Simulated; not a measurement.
# Charge trapping in a frame of liquid diethyl ether from 300 K (75 atoms), part 2 of 4

Aim: add and remove one electron in a frame of liquid diethyl ether from 300 K (75 atoms), with atoms held and relaxed, and read trapping energy and localisation.

Kohn-Sham DFT, r2SCAN+D4, PAW (set soft_2), plane waves.

The cell: 20 C, 5 O and 50 H. The network of contacts between molecules at the start is that of the classical potential that made the cell. Sampling is at Γ alone, for a cell whose shortest periodic width is 10 Å. The liquid is relaxed first.

So far. Step 2 (Single point at the start): The r.m.s. force at the start is 0.91 eV/Å. Step 3 (Relaxation): The relaxation converged after 23 steps, 2.87 eV below its start, with a largest force component of 0.034 eV/Å.

### 4. Single point at the relaxed geometry

One more single point at the end of the walk gives the fuller output and checks the residual forces.

input.yaml

```yaml
crystal:
  lattice:
    - [9.53465, 0.0, 0.0]
    - [0.0, 9.53465, 0.0]
    - [0.0, 0.0, 9.53465]
  atoms:
    - { symbol: C, position: [0.96002, 0.16164, 0.74133] }
    - { symbol: C, position: [0.00289, 0.01002, 0.72535] }
    - { symbol: O, position: [0.93529, 0.95267, 0.60602] }
    - { symbol: C, position: [0.976, 0.8115, 0.58266] }
    - { symbol: C, position: [0.89364, 0.75399, 0.46023] }
    - { symbol: H, position: [0.00813, 0.20692, 0.8347] }
    [... 63 atom lines left out ...]
    - { symbol: H, position: [0.86014, 0.58888, 0.16941] }
    - { symbol: H, position: [0.65462, 0.71284, 0.23914] }
    - { symbol: H, position: [0.55197, 0.57121, 0.17711] }
    - { symbol: H, position: [0.41402, 0.79315, 0.17761] }
    - { symbol: H, position: [0.43574, 0.73226, 0.00338] }
    - { symbol: H, position: [0.53842, 0.87289, 0.06573] }
kpoints:
  mp_grid: { grid: [1, 1, 1] }
hamiltonian:
  xc: r2scan
  dispersion: d4
scf:
  occupations: { method: fixed }
output:
  forces: true
  stress: true
  populations: true
  dos:
    method: { smearing: { sigma: 0.1 } }
    de: 0.1
    projected: { site_lists: { C: [C], H: [H], O: [O] } }
  eigenvalues: true
  write_density: true
  write_potential: true
  volumetric_format: npy
  elf: true
```

On the command line:

```console
$ dft run input.yaml --threads 4 --pin off --max-ram 12288MiB --backend cpu --events-out ev --progress --plain --runs-dir out
```

Numbers of over 12 decimals in the logs are rounded to 6 here.

Output:

```text
[...]
Crystal: 75 atoms, lattice volume = 866.791 Å³
Basis set: ecut = 500 eV, 22119 PW (Γ), exchange–correlation on 288×288×288 points (64 copies of the dense FFT grid, shifted against one another)
Bands: 155, of which v1, the nominal top of the filled ones, is band 80 counted from 1 (79 counted from 0)
Symmetry: 1 space group operations
[...]
k-points: 1
[...]
SCF iter   1: F=—  HF=-8682.941968 eV  |F-HF|=—  |Δ(HF+E_count)|=         —  Δρ=5.42e-3  dr2=3.07e-1  dr2_τ=4.99e0  ethr=1.77e-3  ⟨swp⟩=5.0  Hψ=546  notcnv=0  defer=73
[...]
SCF iter   9: F=-8681.794700 eV  HF=-8681.794700 eV  |F-HF|=2.79e-7  |Δ(HF+E_count)|=   9.26e-7  Δρ=2.10e-6  dr2=4.38e-8  dr2_τ=2.77e-9  ethr=6.25e-11  ⟨swp⟩=22.0  Hψ=1661  notcnv=0
SCF 1 converged in 9 iterations: F = -8681.794700 eV  dr2 = 4.38e-8
[...]
WARN: The input density's exchange-correlation potential varies sharply where the density is thin. Do not read a vacuum level from v_tot or v_xc, or from such a field of the output density. On a cell that repeats whose density bears no net charge and no dipole along the vacuum's axis use v_es (v_loc + v_h of the components); [...]
SCF converged after 9 iterations
Free energy (F): -8681.794700 eV
[...]
Internal energy: -8681.794700 eV  (E = F + TS)
E sigma→0 (E₀):  -8681.794700 eV
Fermi energy:    -2.442918 eV
[...]
--- Forces (eV/Å), atoms counted from 1 ---
  atom   1  C     -0.00157030    -0.01395157    -0.00543038
  atom   2  C      0.00628187     0.01470497     0.01381004
  atom   3  O      0.00540695    -0.01427503    -0.00287481
  atom   4  C     -0.00122039     0.00330491     0.00531006
  atom   5  C     -0.00268570     0.00077679    -0.00161286
  atom   6  H     -0.00095867    -0.00144889     0.00163296
  atom   7  H      0.01150737    -0.00057250    -0.00256838
  atom   8  H     -0.00368355    -0.00529245     0.00646135
  atom   9  H     -0.01547396     0.00022809     0.00046955
  atom  10  H      0.00213789     0.00624309    -0.00831170
  atom  11  H     -0.00010109     0.01005412    -0.01256313
  atom  12  H     -0.01522743    -0.00111350     0.00014223
  atom  13  H     -0.00146161    -0.00934592     0.01058925
  atom  14  H      0.01332597     0.00161331    -0.00219784
[...]
atom  74  H     -0.00395971     0.00152609    -0.00365664
  atom  75  H      0.00189862     0.00264530    -0.00291407
  max |Σ_I F_I| component: 1.93e-4 eV/Å
--- Stress (GPa, compression-positive) ---
       -0.279667       0.000769       0.019113
        0.000769      -0.333145       0.031826
        0.019114       0.031826      -0.241850
  P = ⅓ Tr σ = -0.2849 GPa (-2.849 kbar)
--- Band table (eV) ---
[...]
--- Löwdin populations: 75 sites ---
  site symbol       q [e]
     0      C      4.4461
     1      C      4.0215
     2      O      6.3659
[...]
74      H      0.8211
  spilling = 0.014587 (of n_electrons = 160.000000)
```

It took 33 s on 4 threads of Intel Xeon at 2.80GHz (Skylake/Cascade Lake), shared host; peak memory 2.1 GiB.

The program notes that the exchange-correlation potential is rough where the density is thin.

Numbers from this run:

```
free energy                                      : -8681.7947 eV
free energy per atom                             : -115.7573 eV/atom
SCF cycles                                       : 9
pressure                                         : -0.2849 GPa
r.m.s. force component                           : 0.00639 eV/Å
longest force                                    : 0.03701 eV/Å
Fermi energy                                     : -2.443 eV
gap (highest filled to lowest empty level) : 5.308 eV
spilling of the projection                       : 0.01459
```

Löwdin charges by element (they lack the spilled electrons, 0.031 e an atom on average):

```
element  coordination  atoms  mean charge (e)  spread   least     most
      C           all     20           -0.237   0.215  -0.472  -0.0153
      H           all     50            0.178  0.0165   0.150    0.201
      O           all      5           -0.367  0.0016  -0.369   -0.365
```

Density of states as counts of states in windows of 1 eV (from the Fermi level), total and the larger projections:

```
from (eV)  to (eV)  total   C p   H s  O p  C s
      -14      -13    1.8   0.2   0.5  0.1  1.0
      -13      -12    8.8   1.0   2.5  0.0  4.6
      -12      -11    0.0   0.0   0.0  0.0  0.0
      -11      -10    2.9   0.5   0.9  0.4  1.1
      -10       -9   17.1   3.6   5.3  1.5  5.6
       -9       -7    0.0   0.0   0.0  0.0  0.0
       -7       -6   18.2  10.0   3.7  3.9  0.2
       -6       -5   10.5   6.7   2.7  0.7  0.1
       -5       -4   13.8   8.8   2.7  1.7  0.2
       -4       -3   27.7  15.2  10.0  1.8  0.1
       -3       -2   21.6  13.0   6.5  1.7  0.1
       -2       -1    8.2   2.2   1.5  3.9  0.1
       -1        0    6.3   0.5   1.3  4.3  0.0
        0        1    3.7   0.3   0.8  2.5  0.0
        1        5    0.0   0.0   0.0  0.0  0.0
```

With fixed occupations the program's Fermi level is the highest filled level; weight inside the gap is the broadening of levels at its edges.

Between -22 and -14 eV lie 19 more states.

The levels nearest the highest filled one (over half full), pooled over k-points and spins:

```csv
level less the highest filled one (eV),occupation
-1.62,2
-0.198,2
-0.0988,2
-0.0551,2
-0.014,2
0,2
5.31,0
6.16,0
6.27,0
6.38,0
6.45,0
6.60,0
```

ELF in the ac plane at fractional y = 0.182, with atoms of C and H and O within 0.2 Å of it. It is the smooth field of the valence electrons, not physical close to the nuclei.

Ten even steps from '_' (0.00 × 1e-1) to '@' (9.97 × 1e-1), each cell a mean:
```
____________________________::##@@@@##==++%%@@##::____
==::__________________________..--++--....--::______--
@@@@++__________________________________________..++@@
@@@@%%--______________________....________::++++==##@@
@@@@##--__________________..--**##--____--@@@@@@####@@
****--..__________________..++%%%%++____++@@@@@@@@==--
**++::______________........==####--____==@@@@@@%%====
@@##==____________::==--::....::..______..++%%##**##@@
@@%%++..__________::====::__________________..::==##@@
@@%%==____________..::..________________________..++%%
==::__________________________..::::....==**++..____--
____________________________::++####++++%%@@@@##..____
____________________________==##@@@@****@@@@@@@@==____
____..______::----__________--**%%%%----%%@@@@%%::____
..--==--::==##%%%%++__________..--++++++++++==::______
::**##++++%%@@@@@@%%::__________::++####==..__________
--****--**@@@@@@@@%%::______..--**%%******--__________
::==--..++@@@@@@@@++..______::++##%%****##==..________
..--****++++++++--__________..::==******++::__________
==**####**::______________________....::::..________..
##%%**++##++..______________________..::----::..____--
%%%%%%##%%++..____..________::++****++==**%%%%##::__--
**######++::________________##@@@@@@%%**%%@@@@@@++__..
..::--::..__________________**@@@@@@%%**%%@@@@@@**____
```
Columns run along a (9.5 Å), rows up along c (9.5 Å). Atoms in or near the plane, at fractional coordinates: C at (0.96, 0.74), H at (0.85, 0.75), C at (0.12, 0.27), O at (0.10, 0.13), H at (0.23, 0.30), H at (0.80, 0.47), H at (0.81, 0.03).

Valence density in the ac plane at fractional y = 0.182, with atoms of C and H and O within 0.2 Å of it. It is the smooth field of the valence electrons, not physical close to the nuclei.

Ten steps, logarithmic in the rise over the least value, from '_' (0.0 e/Å³) to '@' (5.9 e/Å³), each cell a mean:
```
______________________________..::------------::..____
....______________________________..............____..
----..________________________________________....::--
**++::..____________________________________..::--==++
##++--..____________________......________::--++++**##
**++::..__________________..........____..--++########
**==::____________________........______..::++****####
**==::____________________________________..::--==**##
++--..______________________________________....--==++
--::____________________________________________..::--
..____________________________....::::::::::....____..
____________________________..::--======++++==::..____
____________________________..--++**########**--..____
__......____________________..--++**######**==::..____
..::----::::::..______________::--++****++==::..______
::==++++++++==--..____________..--++####++--..______..
--++##########++::____________..==##@@%%##==::..____..
--++**####****==::____________..==##@@@@##==::..____..
::++**##**++--::..____________..--++****++--::..____..
--**%%%%**==::..________________..::--====--....____..
==%%@@@@%%==::..________________..::----==--::..____..
==##@@@@##==::..______________..::--====++++==::..__..
::==****==--..________________..--==++++******==::__..
....::::::..__________________..--++====++****==..____
```
Columns run along a (9.5 Å), rows up along c (9.5 Å). Atoms in or near the plane, at fractional coordinates: C at (0.96, 0.74), H at (0.85, 0.75), C at (0.12, 0.27), O at (0.10, 0.13), H at (0.23, 0.30), H at (0.80, 0.47), H at (0.81, 0.03).

The highest filled and lowest empty levels differ by 5.31 eV (at Γ alone); a semilocal functional tends to put such gaps too low. In a disordered cell it changes from sample to sample and from frame to frame. Mean Löwdin charges: C -0.24, H +0.18, O -0.37 e (they miss 1.5 % of the electrons, so they add up to more than the cell's charge). The largest share in the top eV of filled states is O p (69 % of the projected weight), and in the lowest eV of empty states H s (57 % of the projected weight).

### 5. An extra electron, atoms held

The electron count changes by one with the atoms held: a vertical process, on a uniform background, with spin and a narrow Fermi–Dirac smearing. Its energy against the neutral cell hangs on the program's zero of potential.

input.yaml

```yaml
crystal:
  lattice:
    - [9.53465, 0.0, 0.0]
    - [0.0, 9.53465, 0.0]
    - [0.0, 0.0, 9.53465]
  atoms:
    [... the 75 atom lines of step 4 ...]
total_charge: -1
kpoints:
  mp_grid: { grid: [1, 1, 1] }
hamiltonian:
  xc: r2scan
  dispersion: d4
scf:
  occupations: { method: fermi_dirac, width: 0.01 }
  lower_state_search: "off"
output:
  forces: true
  stress: true
  populations: intrinsic
  dos:
    method: { smearing: { sigma: 0.08 } }
    de: 0.1
    projected: { site_lists: { C: [C], H: [H], O: [O] } }
  eigenvalues: true
  write_density: true
  write_potential: true
  volumetric_format: npy
magnetization:
  spin_polarized: true
  initial_magnetization: 1
```

Output:

```text
[...]
Crystal: 75 atoms, lattice volume = 866.791 Å³
Basis set: ecut = 500 eV, 22119 PW (Γ), exchange–correlation on 288×288×288 points (64 copies of the dense FFT grid, shifted against one another)
Bands: 156, of which v1, the nominal top of the filled ones, is band 81 counted from 1 (80 counted from 0)
Symmetry: 1 space group operations
[...]
k-points: 1
[...]
Starting moments: Σ|m| = 1 μB on 75 of 75 sites
[...]
SCF iter   1: F=-8640.655309 eV  HF=-8713.084547 eV  |F-HF|=7.24e1  |Δ(HF+E_count)|=         —  Δρ=5.45e-2 (↑5.38e-2 ↓5.45e-2)  dr2=1.11e2  dr2_τ=2.77e0  dr2_m=6.91e-3  M=0.634 μB ∫|m|=0.653 μB  β_m=0.30  ethr=3.10e-3  ⟨swp⟩=6.0  Hψ=1494  notcnv=0  defer=36
[...]
spin=Collinear: Resta preconditioning applied to the charge; magnetization (m = ρ↑ − ρ↓) channel mixes plain (no charge-response kernel on spin).
SCF iter   2: F=-8671.304166 eV  HF=-8687.741297 eV  |F-HF|=1.64e1  |Δ(HF+E_count)|=    2.53e1  Δρ=3.30e-2 (↑3.23e-2 ↓3.30e-2)  dr2=3.39e1  dr2_τ=3.65e-1  dr2_m=4.91e-3  M=0.991 μB ∫|m|=1.014 μB  β_m=0.30  ethr=3.10e-3  ⟨swp⟩=3.0  Hψ=550  notcnv=0  defer=140  κ⁻¹=1.0e0(r=1)
[...]
SCF iter   7: F=-8679.388462 eV  HF=-8679.379262 eV  |F-HF|=9.20e-3  |Δ(HF+E_count)|=   1.09e-2  Δρ=4.83e-4 (↑4.83e-4 ↓3.66e-4)  dr2=3.61e-3  dr2_τ=1.34e-4  dr2_m=4.88e-4  M=1.000 μB ∫|m|=1.036 μB  β_m=1.20  ethr=9.30e-6  ⟨swp⟩=3.5  Hψ=369  notcnv=0  defer=140
[...]
spin-set hold released at iteration 7 (site moments contracting): the magnetisation degrees of freedom join the quasi-Newton model from the next iteration; the mixer history was flushed
SCF iter   8: F=-8679.389940 eV  HF=-8679.382204 eV  |F-HF|=7.74e-3  |Δ(HF+E_count)|=   2.94e-3  Δρ=2.55e-4 (↑2.55e-4 ↓2.09e-4)  dr2=4.30e-3  dr2_τ=2.67e-5  dr2_m=1.83e-5  M=1.000 μB ∫|m|=1.053 μB  β_m=1.20  ethr=2.24e-6  ⟨swp⟩=5.0  Hψ=391  notcnv=0  defer=140  κ⁻¹=1.0e0(r=1)
[...]
SCF iter  23: F=-8679.393197 eV  HF=-8679.393197 eV  |F-HF|=5.56e-7  |Δ(HF+E_count)|=   3.60e-7  Δρ=2.33e-7 (↑2.33e-7 ↓2.06e-7)  dr2=2.15e-9  dr2_τ=2.13e-11  dr2_m=1.18e-10  M=1.000 μB ∫|m|=1.050 μB  ethr=5.41e-12  ⟨swp⟩=9.0  Hψ=2025  notcnv=0
SCF 1 converged in 23 iterations: F = -8679.393197 eV  dr2 = 2.15e-9
[...]
this state was not tested for a lower state beside it, because the mixer in use, unlike msr1, does not test its closes by its own steps (another_mixer; see scf.mixing.algorithm and scf.lower_state_search)
SCF converged after 23 iterations
Magnetization: 1.0000 μB (81.0000 up, 80.0000 down)
Absolute magnetization: 1.0510 μB (∫|ρ↑−ρ↓|, with the PAW one-centre terms)
[...]
Per-site moments (μB) at R_I (Å): [(0.00139019, 0.449862), (0.00111659, 0.454063), (0.00109686, 0.584668), (0.00201964, 0.453836), (0.00107717, 0.449955), [...]
Free energy (F): -8679.393197 eV
[...]
Internal energy: -8679.393197 eV  (E = F + TS)
E sigma→0 (E₀):  -8679.393197 eV
Fermi energy:    2.419242 eV
[...]
--- Forces (eV/Å), atoms counted from 1 ---
  atom   1  C     -0.01237536    -0.03344821    -0.01055346
  atom   2  C      0.04711251    -0.00455507    -0.00702965
  atom   3  O     -0.06958131     0.03428744     0.01880455
  atom   4  C      0.07351672    -0.00738302    -0.01048020
  atom   5  C     -0.01926551     0.01091411     0.02557951
  atom   6  H      0.01607843     0.00705661    -0.00616615
  atom   7  H     -0.01264859     0.00358598     0.00095307
  atom   8  H      0.01172933    -0.00725004     0.02364190
  atom   9  H     -0.03042972     0.01179337    -0.00949563
  atom  10  H     -0.00144763    -0.00145758     0.00033624
  atom  11  H     -0.01588411    -0.00359229     0.00456277
  atom  12  H     -0.04111024    -0.01385887    -0.01542130
  atom  13  H      0.01680463    -0.02312995     0.01840942
  atom  14  H     -0.01307982     0.00488093    -0.01110078
[...]
atom  74  H     -0.02672532    -0.04856719    -0.00314824
  atom  75  H      0.01761427     0.03655247    -0.00122360
  max |Σ_I F_I| component: 7.74e-5 eV/Å
--- Stress (GPa, compression-positive) ---
       -0.430456       0.044917       0.028193
        0.044918      -0.559271       0.015357
        0.028193       0.015357      -0.368142
  P = ⅓ Tr σ = -0.4526 GPa (-4.526 kbar)
--- Band table (eV) ---
[...]
--- intrinsic populations: 75 sites ---
  site symbol       q [e]    m [muB]
     0      C      4.5350     0.0153
     1      C      4.0969     0.0110
     2      O      6.4217     0.0039
[...]
74      H      0.8470     0.0065
  spilling = 0.000000 (of n_electrons = 161.000000)
```

Elapsed: 3 min, on 4 threads; peak memory 2.5 GiB; 11 min of CPU time.

The program notes that the stability of the SCF solution was not settled.

An extra electron, atoms held: the energy stands 2.40 eV above that of the reference, with a moment of 1.00 μB.

The levels nearest the highest filled one (over half full), pooled over k-points and spins:

```csv
level less the highest filled one (eV),occupation
-4.75,1
-4.71,1
-4.71,1
0,1
0.504,0
0.934,0
1.14,0
1.28,0
```

Spin density in the ac plane at fractional y = 0.182, with atoms of C and H and O within 0.2 Å of it.

Ten even steps from '_' (-0.08 × 1e-2 e/Å³) to '@' (2.72 × 1e-2 e/Å³), each cell a mean:
```
______________________________________________________
______________________________________________________
______________________________________________________
______________________________________________________
______________________________________________________
__________________________________________________..::
..______________________________________________..::--
____________........______________________________....
__________............________________________________
________..................____________________________
________..................____________________________
__________..................________....______________
____________................________--::______________
______________..............________::::______________
________________............__________________________
______::::..____............__________________________
______++@@--____............__________________________
____..--**--______..........__________________________
__________________........____________________________
__________________........____________________________
__..::______________......____________________________
__..--..______________________________________________
______________________________________________________
______________________________________________________
```
Columns run along a (9.5 Å), rows up along c (9.5 Å). Atoms in or near the plane, at fractional coordinates: C at (0.96, 0.74), H at (0.85, 0.75), C at (0.12, 0.27), O at (0.10, 0.13), H at (0.23, 0.30), H at (0.80, 0.47), H at (0.81, 0.03).

[end of part 2 of 4]

[Logs are printed without paths, hosts, clocks, repeated set-up lines and the standing remarks that a program may print on its own settings, such as how far it seeks lower states.]

[Hosts, paths, dates, database ids (printed as entryN), source tags and the programs' standing remarks are cut or masked in the printed files.]
